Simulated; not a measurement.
# Quasiparticle gap of InSe/InSe (GaSe type bilayer), part 2 of 2

How far does one-shot GW move the PBEsol gap of InSe/InSe (GaSe type bilayer)?

PBEsol, then G0W0 on it, plane waves, PAW. Known limits of the many-body steps: finite bands, screening cutoff and k mesh; no spin-orbit coupling in G0W0; d shells not analysed.

So far. Step 2 (Relaxing the structure): The program's warnings for this run: band table not solved further. Step 3 (Bands along the symmetry lines): Over mesh and path the gap is 1.326 eV, from k = (0.150, 0.000, 0.000) to k = Γ. The least direct gap found is 1.388 eV, at k = Γ. On the 6×6×1 mesh alone the same run gives 1.331 eV, so that mesh misses an edge of PBEsol: 1.331 − 1.326 = +0.005 eV.

## 4. The quasiparticle correction

G0W0 replaces the xc potential by a self-energy built once from the orbitals of the start. Levels are corrected in the window of bands that the input names, at points of the mesh.

This step: G0W0 on PBEsol, plane waves, PAW; PAW set soft_1.

The input, input.yaml:

```yaml
crystal:
  lattice:
    - [3.9470669109, 0.0, 0.0]
    - [-1.9735334554, 3.4182602153, 0.0]
    - [0.0, 0.0, 51.7]
  atoms:
    - { symbol: In, position: [0.3333333333, 0.6666666667, 0.4407504161] }
    - { symbol: In, position: [0.3333333333, 0.6666666667, 0.3875115262] }
    - { symbol: Se, position: [0.6666666667, 0.3333333333, 0.4659187991] }
    - { symbol: Se, position: [0.6666666667, 0.3333333333, 0.3623337815] }
    - { symbol: In, position: [0.3333333333, 0.6666666667, 0.6124884738] }
    - { symbol: In, position: [0.3333333333, 0.6666666667, 0.5592495839] }
    - { symbol: Se, position: [0.6666666667, 0.3333333333, 0.6376662185] }
    - { symbol: Se, position: [0.6666666667, 0.3333333333, 0.5340812009] }
  periodic: [true, true, false]
kpoints:
  mp_grid: { grid: [6, 6, 1] }
hamiltonian:
  xc: pbesol
  pseudopotentials: { kind: paw, paw: { folder: soft_1 }, xc_functional: pbe }
scf:
  occupations: { method: fixed }
  convergence: { dr2_threshold: 1.0e-10 }
gw:
  n_empty_bands: 1133
  ecut_chi: 80.0
  qp_bands: [v2, c2]
  qp_kpoints: band_edges
  screening: { model: contour_deformation }
```

Command:

```console
> dft run input.yaml --threads 2 --pin off --max-ram 92160MiB --backend cuda --events-out ev --progress --plain --runs-dir out --devices 1 --max-vram 13GiB
```

Numbers of over 12 decimals in the logs are rounded to 6 here.

Output:

```text
GPUs: using 1 of 1 available (devices: 1).
[...]
GPU FFT provider: cuFFT
GPU libraries: cuBLAS 13.8.2, cuFFT 12.4.0, cuSOLVER 12.3.4
Crystal: 8 atoms, lattice volume = 697.542 Å³
Basis set: ecut = 420 eV, 13793 PW (Γ)
Bands: 70, of which v1, the nominal top of the filled ones, is band 58 counted from 1 (57 counted from 0)
Symmetry: 12 space group operations
[...]
k-points: 7 of 36 (time reversal used)
[...]
GPU buffer pool allocated for 262440 grid points (all kernels)
[...]
SCF iter  12: F=-43802.459913 eV  HF=-43802.459913 eV  |F-HF|=1.46e-11  |Δ(HF+E_count)|=  4.07e-10  Δρ=9.39e-8  dr2=7.90e-11  ethr=1.00e-12  ⟨swp⟩=19.6  Hψ=3672  notcnv=0
SCF 1 converged in 12 iterations: F = -43802.459913 eV  dr2 = 7.90e-11
[...]
the band table was solved once the SCF had ended and its energy, with any forces and stress, was formed, with the checks that follow a solve (2362 applications of the Hamiltonian). They found nothing against the state; the energy, forces and stress were not computed again (output.eigenvalues in the input reference)
[...]
WARN: eigensolver did not converge (k=0): 2 band(s) unlocked after 6 eigensolves, warm-restarted (20 sweeps on the last) at ethr=2.19e-11 eV (storage-precision floor; scheduled 1.00e-12 eV) (lowest unlocked band 1193, counted from 0; max residual 2.04e-4 eV among the unlocked bands, 2.04e-4 eV over every band; other slots of this pass that fall short are told together in one closing line; warning suppressed until the next SCF loop or pass starts)
WARN: eigensolver did not converge in 2 slots of this pass, the one above among them; of largest residual over every band (k=4): 2 band(s) unlocked (lowest unlocked band 1194, counted from 0; max residual 8.56e-4 eV among the unlocked bands, 8.56e-4 eV over every band); of lowest unlocked band (k=0): band 1193
G₀W₀ screening: q 1/7
[... further progress lines ...]
SCF converged after 12 iterations
Free energy (F): -43802.459913 eV
[...]
Internal energy: -43802.459913 eV  (E = F + TS)
E sigma→0 (E₀):  -43802.459913 eV
Fermi energy:    -5.728872 eV
[...]
--- Band table (eV; the first three rows and the last of 7) ---
  k-point 0: bands = [... 54 lower, -6.3111, -6.2697, -6.2697, -5.7859, -4.3977, -3.8947, -3.1079, -2.9744, ... 8 higher]
  k-point 1: bands = [... 54 lower, -6.6160, -6.5676, -6.3449, -5.7289, -3.4028, -3.0522, -2.4694, -2.3338, ... 8 higher]
  k-point 2: bands = [... 54 lower, -7.1250, -7.0703, -6.5719, -6.1762, -3.6781, -3.4003, -3.3433, -3.0593, ... 8 higher]
  k-point 6: bands = [... 54 lower, -7.5069, -7.2111, -7.1118, -6.9870, -3.6737, -3.4881, -2.9018, -2.6144, ... 8 higher]
  ° read free of the cell's end (the report's vacuum.weakly_bound_levels)
--- G₀W₀: contour deformation, 7 samples at zero and on the imaginary axis and 2 off it, 36 q-points, 1133 empty bands' worth ---
  eigenvalues of the whole cell's RPA ε∞ on this k-mesh (on a slab, of 1 + 4πα/V) = 1.2810, 3.3383, 3.3383; static W/v taken at q = 0 is 0.431686
  band pass: the eigensolver left bands unlocked in 2 slots; of largest residual, k=4: 1 band unlocked, the lowest band 1195 (counted from 1), max residual 1.68e-4 eV over all its bands; `*` marks the rows of those k-points, and any row can be off: every row's sums read bands of every k-point
  gw.qp_kpoints: band_edges: 6 of 7 stored k-points solved, in 1 pass; an edge of the gap read off the rows below is read off those points alone
    valence top: of the k-points left out ik 5 came nearest to being solved in a further pass, in band 58 (counted from 1, as in the quasiparticle table): it holds the edge there only if its correction is more favourable than any solved in that band by at least 0.846 eV; those differ by 0.098 eV
    conduction bottom: of the k-points left out ik 5 came nearest to being solved in a further pass, in band 59 (counted from 1, as in the quasiparticle table): it holds the edge there only if its correction is more favourable than any solved in that band by at least 0.831 eV; those differ by 0.323 eV
    ik  band        ε_KS         Σx   Σc(E_QP)       V_xc       Z   E_QP_lin       E_QP  E_QP is
     0    57     -6.2697   -18.1838     1.6709   -15.9912  0.7460    -6.7977    -6.7915  root *
     0    58     -5.7859   -15.5331     1.0624   -13.9959  0.7520    -6.2652    -6.2607  root *
     0    59     -4.3977   -10.0622    -3.0083   -13.5374  0.7793    -3.9276    -3.9308  root *
     0    60     -3.8947   -10.4133    -3.1562   -14.1238  0.7706    -3.3338    -3.3405  root *
     1    57     -6.3449   -15.5121     1.4011   -13.5230  0.7433    -6.9451    -6.9330  root
     1    58     -5.7289   -15.9908     1.1421   -14.3415  0.7528    -6.2412    -6.2360  root
     1    59     -3.4028   -10.6724    -3.2921   -14.5331  0.7681    -2.8277    -2.8340  root
     1    60     -3.0522   -10.8278    -3.4418   -14.8906  0.7631    -2.4196    -2.4313  root
     2    57     -6.5719   -15.6343     1.3878   -13.6589  0.7438    -7.1698    -7.1595  root
     2    58     -6.1762   -15.7585     1.1791   -14.0445  0.7523    -6.7174    -6.7112  root
     2    59     -3.6781    -7.3481    -3.3333   -11.0763  0.7818    -3.2803    -3.2832  root
     2    60     -3.4003    -7.8347    -3.3703   -11.6386  0.7741    -2.9626    -2.9668  root
     3    57     -7.1448   -14.9779     1.4617   -12.8992  0.7390    -7.7717    -7.7617  root
     3    58     -6.8676   -15.0784     1.3292   -13.1764  0.7478    -7.4492    -7.4403  root
     3    59     -3.8946    -8.1584    -3.1865   -11.7336  0.7787    -3.5033    -3.5060  root
     3    60     -3.7343    -9.4379    -3.3587   -13.3195  0.7752    -3.2062    -3.2113  root
     4    57     -6.3813   -15.7684     1.3825   -13.8044  0.7445    -6.9729    -6.9628  root *
     4    58     -5.9058   -16.1535     1.1912   -14.4385  0.7525    -6.4353    -6.4295  root *
     4    59     -2.8706   -10.8178    -3.6070   -15.0646  0.7599    -2.2211    -2.2309  root *
     4    60     -2.7427    -7.8274    -3.5291   -11.8011  0.7703    -2.2932    -2.2981  root *
     6    57     -7.1118   -15.0393     1.3126   -13.1161  0.7513    -7.7321    -7.7223  root
     6    58     -6.9870   -16.9434     1.9364   -14.4389  0.7295    -7.5654    -7.5550  root
     6    59     -3.6737    -6.9861    -3.1835   -10.4863  0.7786    -3.3551    -3.3570  root
     6    60     -3.4881    -7.3149    -3.2203   -10.8770  0.7744    -3.1438    -3.1462  root
```

Wall time 2.2 min (1 × NVIDIA H100 80GB HBM3 (shared by 6 runs) with 2 threads of AMD EPYC 7R13 (Zen 3), shared host); peak memory 5 GiB; 3 min of CPU time.

Numbers from this step:

| Quantity | Value |
| --- | --- |
| bands summed | 1191 |
| plane waves in the screening matrix | 1089 |
| q-points in the mesh | 36 |
| G0W0 gap over the corrected points | 2.305 eV |
| k of the valence top | 0, 0.1667, 0 |
| k of the conduction bottom | 0, 0, 0 |
| starting gap on the mesh | 1.331 eV |
| Z at the valence top | 0.7528 |
| Z at the conduction bottom | 0.7793 |
| least direct G0W0 gap over the corrected points | 2.330 eV |

Over 6 of 7 irreducible mesh points the G0W0 gap is 2.305 eV, from k = (0.000, 0.167, 0.000) to k = Γ. The PBEsol gap of this run on the mesh is 1.331 eV. The two states that bound the G0W0 gap lie that far apart at the start, so the correction of the gap is 2.305 − 1.331 = +0.974 eV. The program's warnings for this run: eigensolver not converged.

Labels follow the order of the start: v1 is the top filled band, c1 the lowest empty one; levels that stay degenerate share a row, the window can cut a multiplet, doubted levels are not marked in this list, bands outside the window were not corrected, and the list may be a part of the corrected levels. The levels before and after the correction (eV, zero at the valence-band top of each column):

```csv
,conduction bottom,valence top
Kohn-Sham,1.33,0.00
G0W0,2.31,0.00
```

```csv
,level,occupation,energy (eV)
Kohn-Sham,Γ v2,2,-0.541
Kohn-Sham,Γ v1,2,-0.057
Kohn-Sham,Γ c1,0,1.331
Kohn-Sham,Γ c2,0,1.834
Kohn-Sham,(0 0.167 0) v2,2,-0.616
Kohn-Sham,(0 0.167 0) v1,2,0.000
Kohn-Sham,(0 0.167 0) c1,0,2.326
Kohn-Sham,(0 0.167 0) c2,0,2.677
G0W0,Γ v2,2,-0.555
G0W0,Γ v1,2,-0.025
G0W0,Γ c1,0,2.305
G0W0,Γ c2,0,2.896
G0W0,(0 0.167 0) v2,2,-0.697
G0W0,(0 0.167 0) v1,2,0.000
G0W0,(0 0.167 0) c1,0,3.402
G0W0,(0 0.167 0) c2,0,3.805
```

The parts of the quasiparticle energy for the two states that bound the G0W0 gap, in eV on the run's own scale (QP = start + Σx + Σc − Vxc, with Σc at the quasiparticle energy):

```csv
edge,k,band,start,Σx,Σc,Vxc,Z,QP
valence top,"(0.000, 0.167, 0.000)",58,−5.729,−15.991,1.142,−14.341,0.753,−6.236
conduction bottom,Γ,59,−4.398,−10.062,−3.008,−13.537,0.779,−3.931
```

## 5. Spin-orbit coupling

This run has two-component orbitals with spin-orbit coupling.

This step: DFT, PBEsol with spin-orbit coupling, plane waves, PAW; PAW set soft_1.

Changes to input.yaml since step 4:

```diff
@@ -17,13 +17,21 @@
   mp_grid: { grid: [6, 6, 1] }
+  band_path:
+    path:
+      - [0.0, 0.0, 0.0]
+      - [0.5, 0.0, 0.0]
+      - [0.3333333333, 0.3333333333, 0.0]
+      - [0.15, 0.0, 0.0]
+    npoints: 1
 hamiltonian:
   xc: pbesol
-  pseudopotentials: { kind: paw, paw: { folder: soft_1 }, xc_functional: pbe }
+  pseudopotentials: { kind: paw_fr, paw: { folder: soft_1 }, xc_functional: pbe }
 scf:
   occupations: { method: fixed }
-  convergence: { dr2_threshold: 1.0e-10 }
-gw:
-  n_empty_bands: 1133
-  ecut_chi: 80.0
-  qp_bands: [v2, c2]
-  qp_kpoints: band_edges
-  screening: { model: contour_deformation }
+  n_extra_bands: 12
+magnetization:
+  noncollinear: true
+  spin_orbit: true
+output:
+  eigenvalues: true
+  forces: true
+  stress: true
```

Output:

```text
[...]
GPUs: using 1 of 1 available (devices: 1).
[...]
non-collinear run that drives no moment, with spin-orbit: no starting moment large enough to seed its density (crystal.atoms[].spin), no starting occupations that ask for one, no magnetisation constraint and no magnetic field, so the semilocal B_xc is pinned to zero
[...]
GPU FFT provider: cuFFT
GPU libraries: cuBLAS 13.8.2, cuFFT 12.4.0, cuSOLVER 12.3.4
Crystal: 8 atoms, lattice volume = 697.542 Å³
Basis set: ecut = 420 eV, 13793 PW (Γ), exchange–correlation on 54×54×720 points (8 copies of the dense FFT grid, shifted against one another)
Bands: 128, of which v1, the nominal top of the filled ones, is band 116 counted from 1 (115 counted from 0)
Symmetry: 12 space group operations + 12 with time reversal
[...]
k-points: 7 of 36 (time reversal used)
Projection manifold: j_resolved (fully-relativistic pseudo-atomic orbitals)
[...]
GPU buffer pool allocated for 262440 grid points (all kernels)
[...]
SCF iter   1: F=—  HF=-43811.494947 eV  |F-HF|=—  |Δ(HF+E_count)|=         —  Δρ=1.66e-2  dr2=3.37e0  dr2_m=0.00e0 (ungated)  ethr=2.91e-3  |M|=0.00e0 ∫|m|=0.00e0 μB  |m|>n=0.0e0 m-floor=0.0e0 τ_xc=0.0e0  β_m=0.30  ⟨swp⟩=1.0  Hψ=5357  notcnv=0  defer=38
[...]
spin=Noncollinear: Resta preconditioning applied to the charge; magnetization (m_x, m_y, m_z) channels mix plain (no charge-response kernel on spin).
[...]
site 3: m = (+0.0000, +0.0000, +0.0000) μB, |m| = 0.0000 μB  (R = 1.08 Å)
  site 4: m = (+0.0000, +0.0000, +0.0000) μB, |m| = 0.0000 μB  (R = 1.08 Å)
  site 5: m = (+0.0000, +0.0000, +0.0000) μB, |m| = 0.0000 μB  (R = 1.08 Å)
  site 6: m = (+0.0000, +0.0000, +0.0000) μB, |m| = 0.0000 μB  (R = 1.08 Å)
  site 7: m = (+0.0000, +0.0000, +0.0000) μB, |m| = 0.0000 μB  (R = 1.08 Å)
Free energy (F): -43810.595871 eV
[...]
Internal energy: -43810.595871 eV  (E = F + TS)
E sigma→0 (E₀):  -43810.595871 eV
Fermi energy:    -5.708050 eV
[...]
--- Forces (eV/Å), atoms counted from 1 ---
  atom   1  In     0.00000000     0.00000000    -0.02628356
  atom   2  In     0.00000000     0.00000000    -0.03941382
  atom   3  Se    -0.00000000    -0.00000000    -0.01273517
  atom   4  Se    -0.00000000    -0.00000000    -0.05993974
  atom   5  In     0.00000000     0.00000000     0.03941382
  atom   6  In     0.00000000     0.00000000     0.02628356
  atom   7  Se     0.00000000    -0.00000000     0.05993974
  atom   8  Se    -0.00000000    -0.00000000     0.01273517
  max |Σ_I F_I| component: 2.86e-17 eV/Å
--- 2D stress c σ (N/m, compression-positive) ---
        2.274192      -0.000000       0.000000
       -0.000000       2.274192       0.000000
        0.000000       0.000000       0.000000
  P = ½ c Tr σ = 2.2742 N/m
--- Band table (eV; the first three rows and the last of 7) ---
  k-point 0: bands = [... 112 lower, -6.1198, -6.1198, -5.7347, -5.7347, -4.3883, -4.3883, -3.8866, -3.8866, ... 8 higher]
  k-point 1: bands = [... 112 lower, -6.2866, -6.2866, -5.7080, -5.7080, -3.3938, -3.3938, -3.0462, -3.0462, ... 8 higher]
  k-point 2: bands = [... 112 lower, -6.5449, -6.5449, -6.1614, -6.1614, -3.6759, -3.6759, -3.4054, -3.4054, ... 8 higher]
  k-point 6: bands = [... 112 lower, -7.1589, -7.0622, -7.0141, -6.9563, -3.6837, -3.6506, -3.4893, -3.4730, ... 8 higher]
[key lines of the parts left out:]
SCF converged after 11 iterations
Magnetization: |M| = 0.0000 μB,  M = (+0.0000, +0.0000, +0.0000) μB
```

Wall time 9 s (1 × NVIDIA H100 80GB HBM3 (shared by 6 runs) with 2 threads); peak memory 1.4 GiB; 11 s of CPU time.

Numbers from this step:

```
gap                             : 1.313 eV
valence top at                  : k = (0.150, 0.000, 0.000)
conduction bottom at            : Γ
least direct gap                : 1.346 eV
cell height                     : 51.70 Å
thickness between outer atoms   : 14.23 Å
ionisation potential (top face) : 5.701 eV
electron affinity (top face)    : 4.388 eV
```

Over mesh and listed points the gap is 1.313 eV, from k = (0.150, 0.000, 0.000) to k = Γ. The least direct gap found is 1.346 eV, at k = Γ. On the 6×6×1 mesh alone the same run gives 1.320 eV, so that mesh misses an edge of PBEsol+SOC: 1.320 − 1.313 = +0.007 eV. PBEsol+SOC against PBEsol: 1.313 − 1.326 = −0.013 eV, with the same mesh, set of files (read in its fully relativistic form for the spin-orbit run) and cutoff, and both edges at the same k points. The spin-orbit run sees mesh and listed points alone, so its gap is an upper bound: the coupling can move an edge off these points, the more so as this crystal has no centre of inversion, and the change over the zone, its sign included where it is small, is not known.

## 6. The runs together

Each gap is the least one over the points named; times are wall times on shared hosts, not benchmarks. A G0W0 time includes the run's own self-consistent start. Runs with listed points see these and the mesh alone, so an edge that moves elsewhere is missed. Rows marked * are further runs, not shown as steps, whose inputs differ from the G0W0 step on the same start in the columns given; solver thresholds can differ too.

```csv
level,mesh,"files, cutoff","bands summed, screening",points,gap (eV),valence top,conduction bottom,least direct gap (eV),time
PBEsol,6×6×1,"soft_1 PAW, 420 eV",-,mesh and path,1.326,"(0.150, 0.000, 0.000)",Γ,1.388,9 s
PBEsol+SOC,6×6×1,"soft_1 PAW, 420 eV",-,mesh and listed points,1.313,"(0.150, 0.000, 0.000)",Γ,1.346,9 s
G0W0@PBEsol*,6×6×1,"soft_1 PAW, 420 eV","520, 44 eV",6 of 7 irreducible mesh points,2.268,"(0.000, 0.167, 0.000)",Γ,2.308,56 s
G0W0@PBEsol,6×6×1,"soft_1 PAW, 420 eV","1191, 80 eV",6 of 7 irreducible mesh points,2.305,"(0.000, 0.167, 0.000)",Γ,2.330,2.2 min
```

## 7. What came out

```yaml
pbesol_gap_over_mesh_and_path: 1.326 eV, from k = (0.150, 0.000, 0.000) to k = Γ
g0w0_pbesol_gap_over_6_of_7_irreducible_mesh_points: 2.305 eV, from k = (0.000, 0.167, 0.000) to k = Γ
pbesol_soc_gap_over_mesh_and_listed_points: 1.313 eV
gw_settings: 6×6×1 mesh, 1133 empty bands, screening to 80 eV, PAW set soft_1 files
known_limits: finite bands, screening cutoff and k mesh; no spin-orbit coupling in G0W0; d shells not analysed
```

What this shows: Over 6 of 7 irreducible mesh points the G0W0 gap is 2.305 eV, from k = (0.000, 0.167, 0.000) to k = Γ. The PBEsol gap of this run on the mesh is 1.331 eV. The two states that bound the G0W0 gap lie that far apart at the start, so the correction of the gap is 2.305 − 1.331 = +0.974 eV. The valence state moves by −6.236 − (−5.729) = −0.507 eV and the conduction state by −3.931 − (−4.398) = +0.467 eV, on the run's own scale; with 520 bands the edge states move by −0.225 and +0.711 eV, so the split between the edges depends on the bands and cutoff. Over mesh and path, PBEsol puts the valence top at k = (0.150, 0.000, 0.000), where no G0W0 correction was computed. The G0W0 gap over the whole zone is therefore not known from this run; at its settings it can only be equal to or under the 2.305 eV found, and no correction is carried over from another point. For the start itself the gap is 1.326 eV over mesh and path and 1.331 eV on the mesh of the G0W0 run. From 520 bands and 44 eV to 1191 bands and 80 eV the gap moves by 2.305 − 2.268 = +0.037 eV; bands and screening cutoff rise together, so their parts are not told apart. Two runs can't test a law of convergence, so the limit is not known. PBEsol+SOC against PBEsol: 1.313 − 1.326 = −0.013 eV, with the same mesh, set of files (read in its fully relativistic form for the spin-orbit run) and cutoff, and both edges at the same k points. The spin-orbit run sees mesh and listed points alone, so its gap is an upper bound: the coupling can move an edge off these points, the more so as this crystal has no centre of inversion, and the change over the zone, its sign included where it is small, is not known. What spin-orbit coupling does to the G0W0 levels was not computed, so no sum with the G0W0 gap is formed. For the G0W0 step: the program's warnings for this run: eigensolver not converged. The G0W0 runs are scalar-relativistic. One-shot GW is known to converge slowly in bands for compounds with shallow d shells. The cell holds In; the filling of the d shell and its place against the gap were not analysed here. No pair of G0W0 runs that differ in the mesh alone is shown (6×6×1 is a supercell whose nearest images lie 24 Å apart), so the error from the mesh is not known here. G0W0 is shown with one set of atomic data (soft_1 PAW), so the error from the files is not known here.

[Paths, hosts, dates, memory and timing lines, banners, echoed tables and standing remarks are left out of the program output.]

[Logs are printed without paths, hosts, clocks, repeated set-up lines and the standing remarks that a program may print on its own settings, such as how far it seeks lower states.]

[Runs of the session that timed out or met a known fault of the program may be left out.]

[Cells called generated may have been cut or substituted from an entry of the Crystallography Open Database or the Materials Project.]

[Hosts, paths, dates, database ids (printed as entryN), source tags and the programs' standing remarks are cut or masked in the printed files.]
